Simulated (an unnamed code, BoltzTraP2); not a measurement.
# Band extrema and thermoelectric coefficients of KAgF2 (invented, alpha-NaFeO2 type), part 2 of 4

How do electrons and holes move in KAgF2 (invented, alpha-NaFeO2 type)? Find the band edges, their curvature and the transport coefficients against doping.

unnamed code; DFT PBE, scalar-relativistic, plane waves, PAW.

So far, gap on the ground-state mesh (eV): step 2 (a first look on a coarse mesh) 1.87.

## Step 3: Relaxation

Band edges move by tens of meV for each per cent of volume, so cell and ions are relaxed before anything is read from the bands.

input.yaml reads:

```yaml
crystal:
  lattice:
    - [1.834942, 1.059404, 5.992896]
    - [-1.834942, 1.059404, 5.992896]
    - [0.0, -2.118809, 5.992896]
  atoms:
    - { symbol: K, position: [1.0, 0.0, 0.0] }
    - { symbol: Ag, position: [0.5, 0.5, 0.5] }
    - { symbol: F, position: [0.25, 0.25, 0.25] }
    - { symbol: F, position: [0.75, 0.75, 0.75] }
kpoints:
  mp_grid: { grid: [9, 9, 9] }
hamiltonian:
  xc: pbe
scf:
  occupations: { method: gaussian, width: 0.02 }
output:
  forces: true
  stress: true
  eigenvalues: true
  write_density: true
  write_potential: true
  elf: true
  volumetric_format: npy
relax:
  adjacent_minimum: "off"
  f_tol: 0.005
  max_steps: 80
  cell: { stress_tol: 0.05 }
```

On the command line:

```
$ dft run input.yaml --threads 2 --pin off --max-ram 5120MiB --backend cpu --events-out ev --progress --plain --runs-dir out
```

Numbers of over 12 decimals in the logs are rounded to 6 here.

Output:

```text
[...]
Crystal: 4 atoms, lattice volume = 69.899 Å³
Basis set: ecut = 420 eV, 1401 PW (Γ), FFT grids on a1−a2, a2, −a2+a3, exchange–correlation on 50×90×50 points (8 copies of the dense FFT grid, shifted against one another)
Bands: 26, of which v1, the nominal top of the filled ones, is band 21 counted from 1 (20 counted from 0)
Symmetry: 12 space group operations
[...]
k-points: 85 of 729
[...]
SCF iter   1: F=—  HF=-10746.720228 eV  |F-HF|=—  |Δ(HF+E_count)|=         —  Δρ=1.33e-3  dr2=7.75e-4  ethr=1.77e-3  ⟨swp⟩=6.6  Hψ=10012  notcnv=0
[...]
SCF iter   6: F=-10746.721283 eV  HF=-10746.721283 eV  |F-HF|=7.68e-9  |Δ(HF+E_count)|=   3.65e-7  Δρ=3.81e-6  dr2=8.58e-9  ethr=2.38e-10  ⟨swp⟩=11.1  Hψ=14910  notcnv=0
SCF 1 converged in 6 iterations: F = -10746.721283 eV  dr2 = 8.58e-9
[...]
relax step   1: F+E_penalty+E_count = -10746.72128339 eV  Δ(F+E_penalty+E_count) = +0.000e0 eV  max|allowed force component| = 3.994e-1 eV/Å  Δτ_max = 0.0000 Å  P = +0.446 GPa  Ω = 69.899 Å³  (6 SCF iters, dr2 threshold 1.00e-7 eV, accepted)
Crystal: 4 atoms, lattice volume = 70.680 Å³
[...]
iter 1 solved again at ethr=3.35e-4 eV; its pass at ethr=3.10e-3 eV (dr2=1.41e-1 eV) is discarded
[...]
SCF iter   7: F=-10746.750580 eV  HF=-10746.750580 eV  |F-HF|=2.12e-8  |Δ(HF+E_count)|=   2.85e-7  Δρ=1.52e-5  dr2=1.47e-7  ethr=9.52e-10  ⟨swp⟩=9.2  Hψ=15226  notcnv=0
SCF 2 converged in 7 iterations: F = -10746.750580 eV  dr2 = 1.47e-7
relax step   2: F+E_penalty+E_count = -10746.75057992 eV  Δ(F+E_penalty+E_count) = -2.930e-2 eV  max|allowed force component| = 1.485e-1 eV/Å  Δτ_max = 0.1229 Å  P = +0.062 GPa  Ω = 70.680 Å³  energy of the carried Pulay correction = -1.800e-3 eV  (7 SCF iters, dr2 threshold 4.00e-7 eV, accepted)
Basis set: ecut = 420 eV, 1399 PW (Γ), FFT grids on a1−a2, a2, −a2+a3, exchange–correlation on 50×90×50 points (8 copies of the dense FFT grid, shifted against one another)
[...]
SCF iter   6: F=-10746.757258 eV  HF=-10746.757258 eV  |F-HF|=7.57e-8  |Δ(HF+E_count)|=   5.28e-8  Δρ=1.40e-5  dr2=1.45e-7  ethr=9.52e-10  ⟨swp⟩=9.0  Hψ=14741  notcnv=0
SCF 3 converged in 6 iterations: F = -10746.757258 eV  dr2 = 1.45e-7
relax step   3: F+E_penalty+E_count = -10746.75725800 eV  Δ(F+E_penalty+E_count) = -6.678e-3 eV  max|allowed force component| = 5.253e-4 eV/Å  Δτ_max = 0.0294 Å  P = -0.047 GPa  Ω = 70.680 Å³  energy of the carried Pulay correction = -1.801e-3 eV  (6 SCF iters, dr2 threshold 4.00e-7 eV, accepted)
[...]
relax step   4: F+E_penalty+E_count = -10746.75762044 eV  Δ(F+E_penalty+E_count) = -3.624e-4 eV  max|allowed force component| = 3.978e-3 eV/Å  Δτ_max = 0.0004 Å  P = -0.014 GPa  Ω = 70.614 Å³  energy of the carried Pulay correction = -1.648e-3 eV  (5 SCF iters, dr2 threshold 8.33e-8 eV, accepted)
[...]
relax step   5: F+E_penalty+E_count = -10746.75772858 eV  Δ(F+E_penalty+E_count) = -1.081e-4 eV  max|allowed force component| = 7.857e-4 eV/Å  Δτ_max = 0.0016 Å  P = +0.001 GPa  Ω = 70.583 Å³  energy of the carried Pulay correction = -1.578e-3 eV  (6 SCF iters, dr2 threshold 8.89e-9 eV, accepted)
[...]
relax step   6: F+E_penalty+E_count = -10746.75991288 eV  Δ(F+E_penalty+E_count) = -2.184e-3 eV  max|allowed force component| = 7.554e-4 eV/Å  Δτ_max = 0.0000 Å  P = +0.055 GPa  Ω = 70.583 Å³  stress off target by 1.01e-1 GPa  SCF on the basis re-selected at this cell (its energy is not comparable with the rows above)  (6 SCF iters)
[...]
relax step   7: F+E_penalty+E_count = -10746.75993119 eV  Δ(F+E_penalty+E_count) = -1.830e-5 eV  max|allowed force component| = 3.014e-4 eV/Å  Δτ_max = 0.0019 Å  P = +0.023 GPa  Ω = 70.625 Å³  energy of the carried Pulay correction = -9.784e-5 eV  (5 SCF iters, dr2 threshold 2.53e-8 eV, accepted)
[...]
SCF iter   6: F=-10746.760040 eV  HF=-10746.760040 eV  |F-HF|=0.00e0  |Δ(HF+E_count)|=  1.49e-10  Δρ=8.41e-8  dr2=2.80e-12  ethr=1.00e-12  ⟨swp⟩=5.7  Hψ=9145  notcnv=0
SCF 8 converged in 6 iterations: F = -10746.760040 eV  dr2 = 2.80e-12
relax step   8: F+E_penalty+E_count = -10746.76004038 eV  Δ(F+E_penalty+E_count) = -1.092e-4 eV  max|allowed force component| = 3.103e-4 eV/Å  Δτ_max = 0.0000 Å  P = +0.024 GPa  Ω = 70.625 Å³  stress off target by 3.52e-2 GPa  SCF on the basis re-selected at this cell (its energy is not comparable with the rows above)  (6 SCF iters)
[...]
SCF converged after 6 iterations
Free energy (F): -10746.760040 eV
[...]
Internal energy: -10746.760040 eV  (E = F + TS)
E sigma→0 (E₀):  -10746.760040 eV
Fermi energy:    6.064546 eV
[...]
--- Forces (eV/Å), atoms counted from 1 ---
  atom   1  K      0.00000000    -0.00000000     0.00000000
  atom   2  Ag    -0.00000000     0.00000000    -0.00000000
  atom   3  F      0.00000000    -0.00000000     0.00031028
  atom   4  F     -0.00000000     0.00000000    -0.00031028
  max |Σ_I F_I| component: 5.78e-19 eV/Å
--- Stress (GPa, compression-positive) ---
        0.035157       0.000000      -0.000000
        0.000000       0.035157       0.000000
       -0.000000       0.000000       0.002400
  P = ⅓ Tr σ = 0.0242 GPa (0.242 kbar)
--- Band table (eV; the first three rows and the last of 85) ---
  k-point 0: bands = [... 17 lower, 4.1434, 4.2740, 5.0862, 5.0862, 6.9634, 11.9631, 12.4161, 14.7882, ... 1 higher]
  k-point 1: bands = [... 17 lower, 4.1983, 4.2968, 5.0792, 5.0905, 7.2887, 11.9803, 12.6132, 14.6883, ... 1 higher]
  k-point 2: bands = [... 17 lower, 4.3045, 4.3562, 5.0025, 5.1073, 8.0874, 11.9997, 13.1463, 14.6121, ... 1 higher]
  k-point 84: bands = [... 17 lower, 4.1999, 4.2794, 5.0579, 5.1351, 8.0373, 10.3550, 13.1268, 14.3430, ... 1 higher]
--- Relaxed structure (6 steps of the walk, 6 accepted, 2 SCFs on fresh bases) ---
  F+E_penalty+E_count = -10746.76004038 eV   max|allowed force component| = 3.103e-4 eV/Å   (the final SCF, on the basis selected at the relaxed cell)
  cell:  # Å, volume = 70.6252 Å³
    - [1.859200, 1.073409, 5.898168]
    - [-1.859200, 1.073409, 5.898168]
    - [0, -2.146819, 5.898168]
  atoms:
    - { symbol: K, position: [1.0, 0.0, 0.0] }
    - { symbol: Ag, position: [0.5, 0.5, 0.5] }
    - { symbol: F, position: [0.244578, 0.244578, 0.244578] }
    - { symbol: F, position: [0.755422, 0.755422, 0.755422] }
```

Wall time 34 s (2 threads of Arm Neoverse V2, shared host); peak memory 0.44 GiB.

Step by step:

| step | energy less that of the first step (eV) | largest force component (eV/Å) | pressure (GPa) | volume (Å³) |
| --- | --- | --- | --- | --- |
| 1 | 0.0000 | 0.3994 | 0.45 | 69.90 |
| 2 | -0.0293 | 0.1485 | 0.06 | 70.68 |
| 3 | -0.0360 | 0.0005 | -0.05 | 70.68 |
| 4 | -0.0363 | 0.0040 | -0.01 | 70.61 |
| 5 | -0.0364 | 0.0008 | 0.00 | 70.58 |
| 6* | -0.0386 | 0.0008 | 0.06 | 70.58 |
| 7 | -0.0386 | 0.0003 | 0.02 | 70.63 |
| 8* | -0.0388 | 0.0003 | 0.02 | 70.63 |

Relaxation steps marked * repeat the geometry before them on a plane-wave basis chosen anew for their cell, so energy and pressure can jump there.

Forces are held to the 12 operations that the run works with; a distortion that breaks them can't arise in this run.

| conventional cell, symmetrised | before | after | change |
| --- | --- | --- | --- |
| a (Å) | 3.670 | 3.718 | +1.3 % |
| b (Å) | 3.670 | 3.718 | +1.3 % |
| c (Å) | 17.979 | 17.695 | -1.6 % |
| volume (Å³/atom) | 17.47 | 17.66 | +1.0 % |

The atoms that moved most (Å, as changes of fractional coordinates times the final cell):

| atom | dx | dy | dz | length |
| --- | --- | --- | --- | --- |
| F4 | 0.000 | 0.000 | 0.096 | 0.096 |
| F3 | 0.000 | 0.000 | -0.096 | 0.096 |

Final coordinates:

```cif
data_structure
_symmetry_space_group_name_H-M 'P 1'
_symmetry_Int_Tables_number 1
_cell_length_a 6.2767
_cell_length_b 6.2767
_cell_length_c 6.2767
_cell_angle_alpha 34.460
_cell_angle_beta 34.460
_cell_angle_gamma 34.460
_cell_volume 70.63
loop_
_atom_site_label
_atom_site_type_symbol
_atom_site_fract_x
_atom_site_fract_y
_atom_site_fract_z
_atom_site_occupancy
K1 K 0.00000 0.00000 0.00000 1
Ag2 Ag 0.50000 0.50000 0.50000 1
F3 F 0.24458 0.24458 0.24458 1
F4 F 0.75542 0.75542 0.75542 1
```

This step gave:

```yaml
free_energy: -10746.7600 eV
pressure: 0.02424 GPa
energy_per_atom: -2686.6900 eV
volume_per_atom: 17.66 Å³
vbm_k: 0.1111, 0.1111, -0.3333
gap_on_the_ground_state_mesh: 1.798 eV
direct_gap_on_the_ground_state_mesh: 1.877 eV
```

ELF in the ac plane of the conventional cell at fractional y = 0.000, with atoms of K and Ag and F within 0.2 Å of it. It is the smooth field of the valence electrons, not physical close to the nuclei.

Ten even steps from '_' (0.01) to '@' (0.85), each cell a mean:
```
@@@@@@##--________..==%%@@@@
====::..__..::--::..__..--==
__________........__________
__________..........________
++++--..__............::==++
##%%%%**::________..==##@@%%
%%%%##==..__________::++%%%%
--::..__..--++++==::____..::
__________..::::::..________
__________....::....________
----::..__..::--::..__..::--
%%##++--..________..::==**##
##**++--..__________::==++**
::::..____..----::..__....::
____________......__________
________..::--==--::________
====::____::====--..__..--==
%%%%%%**::__________--##%%%%
%%%%%%++::__________--**%%%%
==--::..__....::....__..::--
__________........__________
__________..::::....________
****==..__..::::..__..::++**
%%@@@@%%==________..**@@@@@@
```
Columns run along a (3.7 Å), rows up along c (17.7 Å), edges of the conventional cell, whose origin can differ from the input's. Atoms in or near the plane, at fractional coordinates: K at (0.00, 0.00), Ag at (0.00, 0.50), F at (0.00, 0.24), F at (0.00, 0.76).

Valence density in the ac plane of the conventional cell at fractional y = 0.000, with atoms of K and Ag and F within 0.2 Å of it. It is the smooth field of the valence electrons, not physical close to the nuclei.

Ten steps, logarithmic in the rise over the least value, from '_' (0 e/Å³) to '@' (14 e/Å³), each cell a mean:
```
****++--..__________::==++**
::....______......______..::
__________..........________
________....::::::....______
----::........::........::--
@@%%++--..__________::--**%%
##**==::..__________..::++**
..________..........______..
__________..........________
__________........__________
====::................::--==
@@@@##==::..______..--++%%@@
@@%%**==::..______..::++##%%
::::....................::::
____________......__________
__________..........________
::....____..........____....
%%##++::..__________..--**##
%%##++::..________....--**##
::..........::::::........::
________....::::::..________
__________..........________
----::..______..______..::--
##**++--..__________::==**##
```
Columns run along a (3.7 Å), rows up along c (17.7 Å), edges of the conventional cell, whose origin can differ from the input's. Atoms in or near the plane, at fractional coordinates: K at (0.00, 0.00), Ag at (0.00, 0.50), F at (0.00, 0.24), F at (0.00, 0.76).

Electrostatic potential energy in the ac plane of the conventional cell at fractional y = 0.000, with atoms of K and Ag and F within 0.2 Å of it. With pseudopotentials it is smooth inside the atoms' cores, unlike the true potential.

Ten even steps from '_' (-33 eV) to '@' (11 eV), each cell a mean:
```
__..--##%%@@@@@@@@@@%%**::..
%%%%@@@@@@@@@@@@@@@@@@@@%%%%
@@@@@@@@@@@@@@@@@@@@@@@@@@@@
@@@@@@@@@@@@%%%%%%@@@@@@@@@@
%%@@@@@@@@@@%%%%%%@@@@@@@@@@
____++@@@@@@@@@@@@@@@@%%--__
==++%%@@@@@@@@@@@@@@@@@@##==
@@@@@@@@@@%%%%%%%%%%@@@@@@@@
@@@@@@@@@@@@%%%%%%@@@@@@@@@@
@@@@@@@@@@@@@@@@@@@@@@@@@@@@
**##%%@@@@@@@@@@@@@@@@%%####
__..--++%%@@@@@@@@@@##==::__
..::==**%%@@@@@@@@@@%%++--..
%%%%%%@@@@@@@@@@@@@@@@@@%%%%
@@@@@@@@@@@@@@@@@@@@@@@@@@@@
@@@@@@@@@@%%%%%%%%%%@@@@@@@@
@@@@@@@@@@%%%%%%%%@@@@@@@@@@
..--##@@@@@@@@@@@@@@@@@@++::
..::**@@@@@@@@@@@@@@@@@@++::
@@@@@@@@@@%%%%%%%%@@@@@@@@@@
@@@@@@@@@@@@%%%%%%@@@@@@@@@@
@@@@@@@@@@@@@@@@@@@@@@@@@@@@
**##%%@@@@@@@@@@@@@@@@%%%%##
____::**%%@@@@@@@@@@##++..__
```
Columns run along a (3.7 Å; values clipped at the 3rd and 97th percentile), rows up along c (17.7 Å), edges of the conventional cell, whose origin can differ from the input's. Atoms in or near the plane, at fractional coordinates: K at (0.00, 0.00), Ag at (0.00, 0.50), F at (0.00, 0.24), F at (0.00, 0.76).

## Step 4: Tight relaxation

The runs that follow take small differences, which need a base closer to rest than an ordinary relaxation gives.

input.yaml reads:

```yaml
crystal:
  lattice:
    - [1.8591995496, 1.0734091964, 5.898168424]
    - [-1.8591995496, 1.0734091964, 5.898168424]
    - [0.0, -2.1468188849, 5.8981683344]
  atoms:
    - { symbol: K, position: [1.0, 0.0, 0.0] }
    - { symbol: Ag, position: [0.5, 0.5, 0.5] }
    - { symbol: F, position: [0.2445780475, 0.2445780475, 0.2445780475] }
    - { symbol: F, position: [0.7554219525, 0.7554219525, 0.7554219525] }
kpoints:
  mp_grid: { grid: [9, 9, 9] }
hamiltonian:
  xc: pbe
scf:
  occupations: { method: fixed }
output:
  forces: true
  stress: true
  eigenvalues: true
relax:
  adjacent_minimum: "off"
  f_tol: 0.001
  max_steps: 60
  cell: { stress_tol: 0.01 }
```

Output:

```text
[...]
Crystal: 4 atoms, lattice volume = 70.625 Å³
Basis set: ecut = 420 eV, 1399 PW (Γ), FFT grids on a1−a3, a2−a3, a3, exchange–correlation on 50×50×90 points (8 copies of the dense FFT grid, shifted against one another)
Bands: 26, of which v1, the nominal top of the filled ones, is band 21 counted from 1 (20 counted from 0)
Symmetry: 12 space group operations
[...]
--- Relaxed structure (3 steps of the walk, 3 accepted, 1 SCFs on fresh bases) ---
[...]
cell:  # Å, volume = 70.6637 Å³
    - [1.860183, 1.073977, 5.895145]
    - [-1.860183, 1.073977, 5.895145]
    - [0, -2.147954, 5.895145]
  atoms:
    - { symbol: K, position: [1.0, -5.551115123125783e-17, 1.1102230246251565e-16] }
    - { symbol: Ag, position: [0.5, 0.5, 0.5] }
    - { symbol: F, position: [0.244564, 0.244564, 0.244564] }
    - { symbol: F, position: [0.755436, 0.755436, 0.755436] }
[key lines of the parts left out:]
SCF converged after 5 iterations
Free energy (F): -10746.760055 eV
Fermi energy:    5.157527 eV
P = ⅓ Tr σ = 0.0000 GPa (0.000 kbar)
```

The job ended after 14 s (2 threads; peak memory 0.43 GiB; 27 s of CPU time).

Little changed from the start: no atom moved by 0.005 Å and no cell edge by 0.1 %.

This step gave:

* free energy: -10746.7601 eV
* pressure: 2.65e-5 GPa
* volume per atom: 17.67 Å³
* gap on the ground-state mesh: 1.799 eV

## Step 5: Band mesh and path

A mesh of 18×18×18 points at fixed density shows where the extrema lie and feeds the interpolation.

input.yaml reads:

```yaml
crystal:
  lattice:
    - [1.8601827251, 1.0739768331, 5.8951448324]
    - [-1.8601827251, 1.0739768331, 5.8951448324]
    - [0.0, -2.1479541582, 5.8951447428]
  atoms:
    - { symbol: K, position: [1.0, 0.0, 0.0] }
    - { symbol: Ag, position: [0.5, 0.5, 0.5] }
    - { symbol: F, position: [0.2445644565, 0.2445644565, 0.2445644565] }
    - { symbol: F, position: [0.7554355435, 0.7554355435, 0.7554355435] }
kpoints:
  mp_grid: { grid: [9, 9, 9] }
  band_path:
    path:
      - [[0.0, 0.0, 0.0], [0.5, 0.5, 0.5], [0.81120698, 0.18879302, 0.5]]
      - [[0.5, -0.18879302, 0.18879302], [0.5, 0.0, 0.0], [0.0, 0.0, 0.0], [0.34439651, -0.34439651, 0.0]]
      - [[0.65560349, 0.0, 0.34439651], [0.5, 0.0, 0.5], [0.0, 0.0, 0.0]]
    npoints: 8
hamiltonian:
  xc: pbe
scf:
  occupations: { method: gaussian, width: 0.01 }
  n_extra_bands: 10
output:
  eigenvalues: true
  boltztrap: { nscf_kmesh: [18, 18, 18] }
checkpoint:
  read: start.run
  write: ck
  compress: false
  write_wavefunctions: false
  write_every: 100000
```

Output:

```text
Warning: checkpoint.read: basis.xc_grid differs: saved 2, current 1 (points along each axis for each point of the dense box; where the key is left out runs that use forces, runs that use the stress, dielectric runs by a finite field, finite-displacement phonons, runs of phonons.displacement_patterns under a GGA or a meta-GGA, phonons by method: dfpt, dielectric runs by the response, runs on support functions, runs on [...]
[...]
Crystal: 4 atoms, lattice volume = 70.664 Å³
Basis set: ecut = 420 eV, 1399 PW (Γ), FFT grids on a1−a3, a2−a3, a3
Bands: 31, of which v1, the nominal top of the filled ones, is band 21 counted from 1 (20 counted from 0)
Symmetry: 12 space group operations
[...]
k-points: 85 of 729
[...]
SCF iter   3: F=-10746.760120 eV  HF=-10746.760120 eV  |F-HF|=1.46e-11  |Δ(HF+E_count)|=  4.11e-10  Δρ=1.39e-7  dr2=8.92e-12  ethr=1.00e-12  ⟨swp⟩=1.0  Hψ=6379  notcnv=0
SCF 1 converged in 3 iterations: F = -10746.760120 eV  dr2 = 8.92e-12
[...]
NSCF: frozen V_eff on 59 k-points
[...]
SCF converged after 3 iterations
Free energy (F): -10746.760120 eV
[...]
Internal energy: -10746.760120 eV  (E = F + TS)
E sigma→0 (E₀):  -10746.760120 eV
Fermi energy:    6.057043 eV
[...]
--- Band table (eV; the first three rows and the last of 85) ---
  k-point 0: bands = [... 17 lower, 4.1357, 4.2673, 5.0793, 5.0793, 6.9565, 11.9562, 12.4134, 14.7814, ... 6 higher]
  k-point 1: bands = [... 17 lower, 4.1906, 4.2898, 5.0720, 5.0834, 7.2815, 11.9731, 12.6099, 14.6824, ... 6 higher]
  k-point 2: bands = [... 17 lower, 4.2967, 4.3485, 4.9950, 5.0999, 8.0796, 11.9918, 13.1417, 14.6071, ... 6 higher]
  k-point 84: bands = [... 17 lower, 4.1922, 4.2723, 5.0509, 5.1281, 8.0313, 10.3470, 13.1234, 14.3356, ... 6 higher]
```

Wall time 21 s (2 threads); peak memory 0.74 GiB.

The electronic bands at the labelled points (eV, zero at the Fermi level of the run; v1 is the highest filled band, c1 the lowest empty one):

| point | v4 | v3 | v2 | v1 | c1 | c2 | c3 |
| --- | --- | --- | --- | --- | --- | --- | --- |
| Γ | -1.92 | -1.79 | -0.98 | -0.98 | 0.90 | 5.90 | 6.36 |
| halfway | -1.92 | -1.80 | -0.95 | -0.95 | 1.29 | 4.82 | 6.81 |
| T | -1.91 | -1.81 | -0.92 | -0.92 | 1.82 | 3.98 | 6.90 |
| halfway | -1.82 | -1.67 | -1.14 | -0.94 | 2.78 | 5.44 | 7.39 |
| H2 | -1.68 | -1.66 | -1.07 | -1.02 | 4.79 | 6.71 | 7.01 |
| jump to H0 | -1.68 | -1.66 | -1.07 | -1.02 | 4.79 | 6.71 | 7.01 |
| halfway | -1.67 | -1.65 | -1.10 | -1.00 | 4.65 | 6.00 | 6.20 |
| L | -1.64 | -1.64 | -1.11 | -0.90 | 4.49 | 5.43 | 5.88 |
| halfway | -1.74 | -1.69 | -1.09 | -0.95 | 2.26 | 5.93 | 7.25 |
| Γ | -1.92 | -1.79 | -0.98 | -0.98 | 0.90 | 5.90 | 6.36 |
| halfway | -1.79 | -1.65 | -1.06 | -1.01 | 2.71 | 6.16 | 7.22 |
| S0 | -1.67 | -1.66 | -1.07 | -1.03 | 4.82 | 6.68 | 7.02 |
| jump to S2 | -1.67 | -1.66 | -1.07 | -1.03 | 4.82 | 6.68 | 7.02 |
| halfway | -1.66 | -1.65 | -1.12 | -0.95 | 4.52 | 6.19 | 7.08 |
| F | -1.64 | -1.64 | -1.16 | -0.93 | 4.36 | 5.88 | 6.77 |
| halfway | -1.74 | -1.70 | -1.03 | -0.92 | 2.38 | 5.95 | 6.86 |
| Γ | -1.92 | -1.79 | -0.98 | -0.98 | 0.90 | 5.90 | 6.36 |

On this path the gap is indirect, 1.80 eV, with the valence top at L and the conduction bottom at Γ. The least direct gap is 1.88 eV.

(Part 2 of 4 ends here.)

[Launcher and loader lines and one remark on files are left out of these logs.]

[Logs are printed without paths, hosts, clocks, repeated set-up lines and the standing remarks that a program may print on its own settings, such as how far it seeks lower states.]

[Hosts, paths, dates, database ids (printed as entryN), source tags and the programs' standing remarks are cut or masked in the printed files.]
